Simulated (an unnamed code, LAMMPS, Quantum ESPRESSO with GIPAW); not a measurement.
# Melt-quench, DFT and GIPAW on a model hydrous aluminosilicate glass, part 3 of 3

LAMMPS, the unnamed code and Quantum ESPRESSO with GIPAW; PBE.

So far. Step 1 (Making the glass): After the quench: 4 Li replaced by H on a nearby anion, under-bonded ones first and one H each. Step 3 (Field gradients): Valence density in the bc plane at fractional x = 0.845, with atoms of Si and Al and H and O within 0.2 Å of it. It is the smooth field of the valence electrons, not physical close to the nuclei.

## 5. GIPAW: job nmr

Level of this step: DFT, PBE, plane-wave PAW (pslibrary 1.0.0 recipes), scalar-relativistic, GIPAW shieldings (Quantum ESPRESSO with GIPAW).

Linear response to a magnetic field of long wavelength gives the induced current, and from it the shielding tensor of every atom at once.

The input, nmr.in:

```
&inputgipaw
  job = 'nmr'
  prefix = 'x'
  tmp_dir = './tmp/'
  restart_mode = 'from_scratch'
  verbosity = 'low'
  q_gipaw = 0.01
  spline_ps = .true.
  conv_threshold = 1.0d-12
  use_nmr_macroscopic_shape = .false.
  pawproj(1) = .true.
  pawproj(2) = .true.
  pawproj(3) = .true.
  pawproj(4) = .true.
/
```

On the command line:

```bash
$ mpirun -np 4 gipaw.x -in nmr.in > nmr.out
```

The log of the run:

```text
[banner, memory and clock lines left out]
[a note of our patched build left out]

     Parallelizing q-star over 1 images

     IMPORTANT: XC functional enforced from input :
     Exchange-correlation= PBE
                           (   1   4   3   4   0   0   0)
     Any further DFT definition will be discarded
     Please, verify this is what you really want

     Check: negative core charge=   -0.000003
[...]
projs nearly linearly dependent: l=0  n1,n2= 1, 2  s=  0.99968852
[...]
alpha_pv=     41.2078 eV

     spline_ps is .false., expect some extrapolation errors

     q-space interpolation up to    60.00 Rydberg

     GIPAW job: nmr
     NMR macroscopic correction: no
[...]
Computing the magnetic susceptibility     isolve=0    ethr=  0.1000E-11
     Starting from scratch
     k-point #    1 of     4      pool #  1
[...]
End of magnetic susceptibility calculation

     f-sum rule (1st term):
          -142.9161          0.0314         -0.0016
             0.0305       -142.8993         -0.0004
            -0.0026         -0.0002       -142.8889

     f-sum rule (2nd term):
            -3.1990         -0.0336          0.0024
            -0.0328         -3.2050          0.0020
             0.0029          0.0021         -3.2093

     f-sum rule (should be  -146.1357):
          -146.1151         -0.0022          0.0008
            -0.0023       -146.1043          0.0016
             0.0003          0.0019       -146.0982

[... susceptibilities left out ...]
     Contributions to the NMR chemical shifts: -------------------------------

     Macroscopic shape contribution in ppm:                    0.00
             0.0000          0.0000          0.0000
             0.0000          0.0000          0.0000
             0.0000          0.0000          0.0000

     Core contribution in ppm:

     Atom  1  Si  pos: (  0.204860  0.698587  0.479049)  core sigma:         837.79
     Atom  2  Si  pos: (  0.822535  0.158173  0.256035)  core sigma:         837.79
     Atom  3  Si  pos: (  0.289746  0.227489  0.812856)  core sigma:         837.79
     Atom  4  Si  pos: (  0.522193  0.665265  0.266726)  core sigma:         837.79
     Atom  5  Al  pos: (  0.818947  0.802876  0.940507)  core sigma:         766.76
     Atom  6  Al  pos: (  0.105905  0.906092  0.196265)  core sigma:         766.76
     Atom  7  Al  pos: (  0.151267  0.276644  0.423206)  core sigma:         766.76
     Atom  8  Al  pos: (  0.973514  0.480458  0.925447)  core sigma:         766.76
     Atom  9  Al  pos: (  0.467447  0.251976  0.186809)  core sigma:         766.76
     Atom 10  Al  pos: (  0.824554  0.741457  0.575055)  core sigma:         766.76
     Atom 11  H   pos: (  0.423959  0.141256  0.543333)  core sigma:           0.00
     Atom 12  H   pos: (  0.847894  0.074246  0.665261)  core sigma:           0.00
     Atom 13  H   pos: (  0.235692  0.891693  0.813745)  core sigma:           0.00
     Atom 14  H   pos: (  0.405589  0.686115  0.710450)  core sigma:           0.00
     Atom 15  O   pos: (  0.302506  0.753004  0.669601)  core sigma:         271.07
     Atom 16  O   pos: (  0.009978  0.705825  0.090197)  core sigma:         271.07
     Atom 17  O   pos: (  0.593965  0.730222  0.077186)  core sigma:         271.07
     Atom 18  O   pos: (  0.146301  0.498649  0.468638)  core sigma:         271.07
     Atom 19  O   pos: (  0.930631  0.170817  0.444888)  core sigma:         271.07
[...]
Atom 33  O   pos: (  0.851633  0.604307  0.763274)  core sigma:         271.07

     Bare contribution in ppm:

     Atom  1  Si  pos: (  0.204860  0.698587  0.479049)  bare sigma:         -27.80
[...]
Atom  2  Si  pos: (  0.822535  0.158173  0.256035)  bare sigma:         -27.65
[...]
Atom  3  Si  pos: (  0.289746  0.227489  0.812856)  bare sigma:         -27.24
[...]
Atom  9  Al  pos: (  0.467447  0.251976  0.186809)  Total sigma:         484.96
[...]
Al      9    anisotropy:    -55.72    eta:    0.4997
[...]
Atom 10  Al  pos: (  0.824554  0.741457  0.575055)  Total sigma:         498.71
[...]
Al     10    anisotropy:     58.31    eta:    0.6190
[...]
Atom 11  H   pos: (  0.423959  0.141256  0.543333)  Total sigma:          16.79
[...]
H      11    anisotropy:     18.66    eta:    0.2405
[...]
Atom 12  H   pos: (  0.847894  0.074246  0.665261)  Total sigma:          16.67
[...]
H      12    anisotropy:     22.56    eta:    0.2266
[...]
Atom 13  H   pos: (  0.235692  0.891693  0.813745)  Total sigma:          11.55
[...]
H      13    anisotropy:     32.48    eta:    0.1488
[...]
Atom 14  H   pos: (  0.405589  0.686115  0.710450)  Total sigma:          18.41
[...]
H      14    anisotropy:     16.69    eta:    0.2069
[...]
Atom 15  O   pos: (  0.302506  0.753004  0.669601)  Total sigma:         227.31
[...]
O      15    anisotropy:     47.70    eta:    0.3257
[...]
Atom 16  O   pos: (  0.009978  0.705825  0.090197)  Total sigma:         183.32
[...]
O      16    anisotropy:     53.27    eta:    0.7108
[...]
Atom 17  O   pos: (  0.593965  0.730222  0.077186)  Total sigma:         218.55
[...]
O      17    anisotropy:     62.50    eta:    0.2459
[...]
Atom 18  O   pos: (  0.146301  0.498649  0.468638)  Total sigma:         193.02
[...]
O      18    anisotropy:     60.04    eta:    0.3447
[...]
Atom 19  O   pos: (  0.930631  0.170817  0.444888)  Total sigma:         193.53
[...]
O      19    anisotropy:    -29.46    eta:    0.2902
[...]
Atom 20  O   pos: (  0.247769  0.158125  0.243431)  Total sigma:         191.36
[...]
O      20    anisotropy:     23.62    eta:    0.5789
[...]
Atom 21  O   pos: (  0.836653  0.337742  0.138589)  Total sigma:         200.33
[...]
O      21    anisotropy:     55.27    eta:    0.7170
[...]
Atom 22  O   pos: (  0.457453  0.461584  0.276509)  Total sigma:         195.75
[...]
O      22    anisotropy:     63.55    eta:    0.5324
[...]
Atom 23  O   pos: (  0.133268  0.368145  0.829574)  Total sigma:         216.20
[...]
O      23    anisotropy:     64.92    eta:    0.5080
[...]
Atom 24  O   pos: (  0.615722  0.115403  0.298822)  Total sigma:         204.53
[...]
O      24    anisotropy:     47.01    eta:    0.4432
[...]
Atom 25  O   pos: (  0.032808  0.829404  0.449614)  Total sigma:         191.59
[...]
O      25    anisotropy:     42.49    eta:    0.6814
[...]
Atom 26  O   pos: (  0.480540  0.275186  0.890330)  Total sigma:         201.18
[...]
O      26    anisotropy:     51.67    eta:    0.4472
[...]
Atom 27  O   pos: (  0.321273  0.773318  0.304946)  Total sigma:         168.88
[...]
O      27    anisotropy:    -36.88    eta:    0.9947
[...]
Atom 28  O   pos: (  0.790867  0.924353  0.729940)  Total sigma:         238.13
[...]
O      28    anisotropy:    -50.68    eta:    0.8848
[...]
Atom 29  O   pos: (  0.648599  0.706487  0.435524)  Total sigma:         220.44
[...]
O      29    anisotropy:     76.80    eta:    0.1946
[...]
Atom 30  O   pos: (  0.312805  0.191973  0.589792)  Total sigma:         225.31
[...]
O      30    anisotropy:     62.10    eta:    0.3027
[...]
Atom 31  O   pos: (  0.916295 -0.007651  0.141840)  Total sigma:         183.13
[...]
O      31    anisotropy:     55.34    eta:    0.2658
[...]
Atom 32  O   pos: (  0.235943  0.019300  0.878398)  Total sigma:         191.79
[...]
O      32    anisotropy:     51.30    eta:    0.8389
[...]
Atom 33  O   pos: (  0.851633  0.604307  0.763274)  Total sigma:         206.53
[...]
O      33    anisotropy:     38.10    eta:    0.8744
[...]
```

This build of gipaw.x prints that it isn't audited and that its numbers are no references by themselves.

The f-sum rule, a check on cutoff and mesh, is missed by at most 0.038 electrons on its diagonal, or 0.001 an atom.

## 6. Sites, surroundings and shifts

A spectrum shows classes of sites and no single atoms, so each atom is labelled by its neighbours.

Shifts follow from reference lines fitted to measured solids with this functional and these files. 29Si: δ = (307.6 − σ) / 1.246, zero at TMS, fitted to 11 measured sites in Al2Si2O5(OH)4, Al2SiO5, BaSiO3, Li2Si2O5, LiAlSi2O6, Mg3Si4O10(OH)2, Na2Si2O5, SiO2 and SrLi2SiO4 and others, with a scatter of 1.4 ppm (standard error over the points kept); 27Al: δ = (560.1 − σ) / 0.902, zero at aqueous Al3+, fitted to 7 measured sites in Al2O3, Al2PO4(OH)3, Al2SiO5, AlOOH, AlPO4 and Na2Al2B2O7, with a scatter of 4.0 ppm (standard error over the points kept); 17O: δ = (263.5 − σ) / 1.182, zero at liquid water, fitted to 7 measured sites in Al2O3, Li2SO4·H2O, MgO, Na2Si2O5 and SiO2, with a scatter of 5.0 ppm (standard error over the points kept). Those crystals were relaxed in atoms and cell by the unnamed code on the PAW set used for this model (soft_1). The σ that goes into the lines is σ_iso plus the shape term of a spherical sample, 7.7 ppm here. No line is used for 1H: its fit to 5 measured sites scatters by 1.0 ppm, over our bar. The silicon line rests on four-coordinate oxides alone. Of the shifts, some of 27Al (fitted from 12.6 to 70.3 ppm) lie beyond the fitted range, where the error can exceed the scatter.

The shieldings hold no macroscopic shape term. Neighbours count within bond cut-offs, each next neighbour once, also across a shared edge; Qn counts bridges to any network cation, and angles are those at anions between two network cations; modifiers count anions within a fixed reach (Li 2.6, Na and Ca 3.0, Sr 3.2, Ba 3.4, K 3.45 Å to O), and bonds to H stay out of an anion's mean; (×n) marks like atoms. Qn is a tetrahedron with n bridging anions; a number in brackets is a coordination number. C_Q is for 27Al, 2H and 17O.

| atom | surroundings | further | mean bond (Å) | bridge angle (°) | σ_iso (ppm) | span (ppm) | δ_iso (ppm) | C_Q (MHz) | η_Q |
| --- | --- | --- | --- | --- | --- | --- | --- | --- | --- |
| Si1 | Q3 | next 3 Al, 1 Si (an anion bridges three) (a shared edge) | 1.636 | 161 | 403.6 | 70.1 | -83.2 | - | - |
| Si2 | Q4 | next 5 Al (an anion bridges three) | 1.637 | 126 | 403.3 | 53.9 | -83.0 | - | - |
| Si3 | Q4 | next 4 Al | 1.644 | 130 | 408.8 | 151.9 | -87.4 | - | - |
| Si4 | Q4 | next 4 Al, 1 Si (an anion bridges three) | 1.641 | 148 | 417.9 | 100.5 | -94.7 | - | - |
| Al5 | Al[5] | next 3 Al, 2 Si (an anion bridges three) (a shared edge) | 1.873 | 115 | 512.7 | 101.3 | 44.0 | -4.41 | 0.58 |
| Al6 | Al[6] | next 5 Al, 4 Si (an anion bridges three) (a shared edge) | 1.952 | 125 | 547.2 | 41.5 | 5.7 | -8.42 | 0.44 |
| Al7 | Al[4] | next 2 Al, 3 Si (an anion bridges three) | 1.768 | 133 | 489.9 | 63.3 | 69.2 | 15.23 | 0.43 |
| Al8 | Al[4] | next 3 Al, 2 Si (an anion bridges three) (a shared edge) | 1.775 | 155 | 502.4 | 38.6 | 55.4 | 8.78 | 0.81 |
| Al9 | Al[4] | next 2 Al, 3 Si (an anion bridges three) | 1.763 | 124 | 485.0 | 65.0 | 74.7 | 10.58 | 0.37 |
| Al10 | Al[4] | next 3 Al, 2 Si (an anion bridges three) (a shared edge) | 1.780 | 132 | 498.7 | 70.3 | 59.4 | -10.50 | 0.58 |
| H11 | H on an Al-O-Si bridge | next anion at 2.35 Å | 0.983 | - | 16.79 | 20.2 | - | 0.252 | 0.10 |
| H12 | H on an Al-O-Al bridge | next anion at 1.91 Å | 0.979 | - | 16.67 | 24.3 | - | 0.261 | 0.03 |
| H13 | H on an Al-O-Si bridge | next anion at 1.59 Å | 1.009 | - | 11.55 | 34.1 | - | 0.179 | 0.11 |
| H14 | H of Si-OH | next anion at 2.76 Å | 0.974 | - | 18.41 | 17.8 | - | 0.283 | 0.07 |
| O15 | Si-OH | - | 1.662 | - | 227.3 | 52.9 | 24.1 | -7.94 | 0.86 |
| O16 | O on 3 (AlAlAl) | - | 1.846 | - | 183.3 | 65.9 | 61.3 | 3.61 | 0.47 |
| O17 | bridging Al-O-Si | - | 1.677 | 131 | 218.5 | 67.6 | 31.5 | -4.13 | 0.61 |
| O18 | bridging Al-O-Si | - | 1.637 | 161 | 193.0 | 66.9 | 53.1 | -4.87 | 0.06 |
| O19 | bridging Al-O-Si | - | 1.687 | 117 | 193.5 | 32.3 | 52.7 | -3.82 | 1.00 |
| O20 | O on 3 (AlAlAl) | - | 1.846 | - | 191.4 | 28.2 | 54.5 | 3.46 | 0.47 |
| O21 | bridging Al-O-Si | - | 1.680 | 146 | 200.3 | 68.5 | 46.9 | -4.48 | 0.39 |
| O22 | bridging Al-O-Si | - | 1.663 | 147 | 195.7 | 74.8 | 50.8 | -4.67 | 0.27 |
| O23 | bridging Al-O-Si | - | 1.675 | 163 | 216.2 | 75.9 | 33.5 | -5.25 | 0.22 |
| O24 | bridging Al-O-Si | - | 1.678 | 114 | 204.5 | 54.0 | 43.4 | -3.25 | 0.72 |
| O25 | O on 3 (AlAlSi) | - | 1.844 | - | 191.6 | 52.1 | 54.3 | 4.20 | 0.28 |
| O26 | bridging Al-O-Si | - | 1.672 | 111 | 201.2 | 59.4 | 46.2 | 3.13 | 1.00 |
| O27 | O on 3 (AlSiSi) | - | 1.828 | - | 168.9 | 49.1 | 73.5 | 5.72 | 0.34 |
| O28 | bridging Al-OH-Al | - | 1.830 | 99 | 238.1 | 65.6 | 14.9 | -6.97 | 0.65 |
| O29 | bridging Al-O-Si | - | 1.663 | 165 | 220.4 | 81.8 | 29.9 | -5.22 | 0.25 |
| O30 | bridging Al-OH-Si | - | 1.783 | 123 | 225.3 | 68.4 | 25.8 | 7.66 | 0.98 |
| O31 | O on 3 (AlAlSi) | - | 1.804 | - | 183.1 | 60.2 | 61.5 | 4.37 | 0.78 |
| O32 | bridging Al-OH-Si | - | 1.814 | 125 | 191.8 | 65.6 | 54.2 | 6.63 | 0.76 |
| O33 | O on 3 (AlAlAl) | - | 1.856 | - | 206.5 | 49.2 | 41.7 | 3.03 | 0.83 |

Gathered by surroundings (P_Q = |C_Q| (1 + η²/3)^½):

| nucleus | surroundings | atoms | scale | mean (ppm) | range (ppm) | mean P_Q (MHz) |
| --- | --- | --- | --- | --- | --- | --- |
| 29Si | Q3 | 1 | δ_iso | -83.2 | - | - |
| 29Si | Q4 | 3 | δ_iso | -88.4 | -94.7 to -83.0 | - |
| 27Al | Al[4] | 4 | δ_iso | 64.7 | 55.4 to 74.7 | 11.82 |
| 27Al | Al[5] | 1 | δ_iso | 44.0 | - | 4.65 |
| 27Al | Al[6] | 1 | δ_iso | 5.7 | - | 8.68 |
| 1H | H on an Al-O-Si bridge | 2 | σ_iso | 14.17 | 11.55 to 16.79 | - |
| 1H | H on an Al-O-Al bridge | 1 | σ_iso | 16.67 | - | - |
| 1H | H of Si-OH | 1 | σ_iso | 18.41 | - | - |
| 17O | O on 3 (AlSiSi) | 1 | δ_iso | 73.5 | - | 5.83 |
| 17O | O on 3 (AlAlSi) | 2 | δ_iso | 57.9 | 54.3 to 61.5 | 4.52 |
| 17O | O on 3 (AlAlAl) | 3 | δ_iso | 52.5 | 41.7 to 61.3 | 3.56 |
| 17O | bridging Al-O-Si | 9 | δ_iso | 43.1 | 29.9 to 53.1 | 4.52 |
| 17O | bridging Al-OH-Si | 2 | δ_iso | 40.0 | 25.8 to 54.2 | 8.02 |
| 17O | Si-OH | 1 | δ_iso | 24.1 | - | 8.87 |
| 17O | bridging Al-OH-Al | 1 | δ_iso | 14.9 | - | 7.44 |

Simulated spectrum: 29Si MAS at 15 kHz, 9.4 T (79.6 MHz), lines broadened by 4 ppm; rigid lattice, with dipolar and J couplings left out.

δ (ppm), intensity and a bar:
```
    -66.6       0.00 
    -67.8       0.00 
    -69.1       0.01 
    -70.4       0.01 
    -71.7       0.01 
    -73.0       0.01 
    -74.2       0.01 
    -75.5       0.02 
    -76.8       0.03 #
    -78.1       0.04 #
    -79.4       0.12 ####
    -80.6       0.35 ##########
    -81.9       0.75 #######################
    -83.2       1.00 ##############################
    -84.5       0.81 ########################
    -85.7       0.60 ##################
    -87.0       0.56 #################
    -88.3       0.46 ##############
    -89.6       0.25 ########
    -90.9       0.14 ####
    -92.1       0.19 ######
    -93.4       0.37 ###########
    -94.7       0.49 ###############
    -96.0       0.37 ###########
    -97.2       0.17 #####
    -98.5       0.06 ##
    -99.8       0.02 #
   -101.1       0.01 
   -102.4       0.01 
   -103.6       0.01 
   -104.9       0.01 
   -106.2       0.00 
   -107.5       0.00 
   -108.8       0.00 
   -110.0       0.00 
   -111.2       0.00
```

Well-separated maxima, weaker and overlapping ones left out (ppm: height): -83.2: 1.00, -94.7: 0.49.

Simulated spectrum: 27Al fast MAS, 23.5 T (260.9 MHz), central transition to second order, lines broadened by 2 ppm; rigid lattice, with dipolar and J couplings and satellite transitions left out.

δ (ppm), intensity and a bar:
```
     84.6       0.00 
     81.6       0.00 
     78.6       0.00 
     75.5       0.00 
     72.5       0.09 ###
     69.4       0.16 #####
     66.4       0.20 ######
     63.3       0.20 ######
     60.3       0.24 #######
     57.2       0.25 #######
     54.2       0.34 ##########
     51.1       0.42 #############
     48.1       0.49 ###############
     46.0       0.57 #################
     45.0       0.52 ################
     42.2       1.00 ##############################
     42.0       0.99 ##############################
     38.9       0.25 ########
     35.9       0.08 ###
     32.8       0.05 #
     29.8       0.03 #
     26.7       0.01 
     23.7       0.01 
     20.7       0.01 
     17.6       0.01 
     14.6       0.00 
     11.5       0.00 
      8.5       0.00 
      5.4       0.05 ##
      2.4       0.22 #######
      0.8       0.28 ########
     -0.7       0.24 #######
     -3.7       0.22 #######
     -6.8       0.07 ##
     -9.8       0.02 #
    -12.9       0.00 
    -15.9       0.00 
    -19.0       0.00 
    -21.8       0.00
```

Well-separated maxima, weaker and overlapping ones left out (ppm: height): 46.0: 0.57, 42.2: 1.00, 0.8: 0.28.

Simulated spectrum: 17O fast MAS, 7.05 T (40.7 MHz), central transition to second order, lines broadened by 4 ppm; rigid lattice, with dipolar and J couplings and satellite transitions left out.

δ (ppm), intensity and a bar:
```
      103       0.00 
       81       0.00 
       59       0.02 #
       37       0.36 ###########
       15       0.68 ####################
       -5       1.00 ##############################
       -6       1.00 ##############################
      -28       0.65 ###################
      -50       0.43 #############
      -72       0.29 #########
      -93       0.22 #######
     -115       0.19 ######
     -137       0.12 ####
     -159       0.08 ##
     -181       0.08 ##
     -202       0.06 ##
     -224       0.06 ##
     -246       0.05 ##
     -268       0.06 ##
     -289       0.05 ##
     -312       0.05 #
     -334       0.03 #
     -356       0.02 #
     -377       0.02 #
     -399       0.01 
     -421       0.01 
     -443       0.01 
     -465       0.01 
     -486       0.01 
     -508       0.01 
     -530       0.01 
     -552       0.01 
     -573       0.01 
     -595       0.00 
     -617       0.00 
     -639       0.00 
     -660       0.00
```

Well-separated maxima, weaker and overlapping ones left out (ppm: height): -5: 1.00.

## 7. What came out

* non-bridging anions (with OH) per network cation: 0.10
* 29Si in Q3: 1 atom, mean δ_iso -83.2 ppm
* 29Si in Q4: 3 atoms, mean δ_iso -88.4 ppm
* 27Al, Al with 4 neighbours: 4 atoms, mean δ_iso 64.7 ppm, mean P_Q 11.82 MHz
* 27Al, Al with 5 neighbours: 1 atom, mean δ_iso 44.0 ppm, mean P_Q 4.65 MHz
* 27Al, Al with 6 neighbours: 1 atom, mean δ_iso 5.7 ppm, mean P_Q 8.68 MHz
* 1H, H on an Al-O-Si bridge: 2 atoms, mean σ_iso 14.17 ppm
* 1H, H on an Al-O-Al bridge: 1 atom, mean σ_iso 16.67 ppm
* 1H, H of Si-OH: 1 atom, mean σ_iso 18.41 ppm
* 17O, O on 3 (AlSiSi): 1 atom, mean δ_iso 73.5 ppm, mean P_Q 5.83 MHz
* 17O, O on 3 (AlAlSi): 2 atoms, mean δ_iso 57.9 ppm, mean P_Q 4.52 MHz
* 17O, O on 3 (AlAlAl): 3 atoms, mean δ_iso 52.5 ppm, mean P_Q 3.56 MHz
* 17O, bridging Al-O-Si: 9 atoms, mean δ_iso 43.1 ppm, mean P_Q 4.52 MHz
* 17O, bridging Al-OH-Si: 2 atoms, mean δ_iso 40.0 ppm, mean P_Q 8.02 MHz
* 17O, Si-OH: 1 atom, mean δ_iso 24.1 ppm, mean P_Q 8.87 MHz
* 17O, bridging Al-OH-Al: 1 atom, mean δ_iso 14.9 ppm, mean P_Q 7.44 MHz

**Reading.** The 33 atoms fall into 15 classes of surroundings; 29Si covers δ_iso -94.7 to -83.0 ppm over Q3 and Q4. The mean 29Si shift falls with the number of bridging anions, by 5 ppm per bridge from Q3 to Q4, the order on which Qn assignments rest, though the sites also differ in their next neighbours, which move the shift too. Higher coordination shields Al: the mean shift drops by 21 to 38 ppm for each further neighbour, judged on single atoms in some classes. The shorter a proton's hydrogen bond, the less it is shielded (correlation +0.87 over 4 atoms). The cell grew by 4.0 % in volume. A cell this small, quenched at 20 K/ps, samples local units but gives no reliable shares of them. Strain and the lack of motion tend to raise the couplings of tetrahedral and modifier sites above measured ones. The protons were placed by hand on the quenched network, so some sit on bridging oxygens, where a real glass might have hydrolysed the bridge. In tests on four oxide crystals this set-up gave field gradients 4 to 9 % above those of a second PAW code at oxygen, and 6 % below at Al in corundum. Shieldings of H without the shape term lie 7.7 ppm below those of a spherical sample. Hydrogen's values are less sure: it is a fixed classical nucleus here, and the bulk susceptibility matters on its narrow scale. The k mesh (2×2×2, shifted) is coarse and was not converged for this cell.

[Banner, clock, file and message-heading lines were taken out of the pw.x and gipaw.x logs.]

[Logs are printed without paths, hosts, clocks, repeated set-up lines and the standing remarks that a program may print on its own settings, such as how far it seeks lower states.]

[Hosts, paths, dates, database ids (printed as entryN), source tags and the programs' standing remarks are cut or masked in the printed files.]

[Where a shifted k mesh is named, it is that of the shielding runs; field gradients and relaxations by the unnamed code can have run on the unshifted mesh.]

[This study's Quantum ESPRESSO runs used a patched development version (8.0dev).]
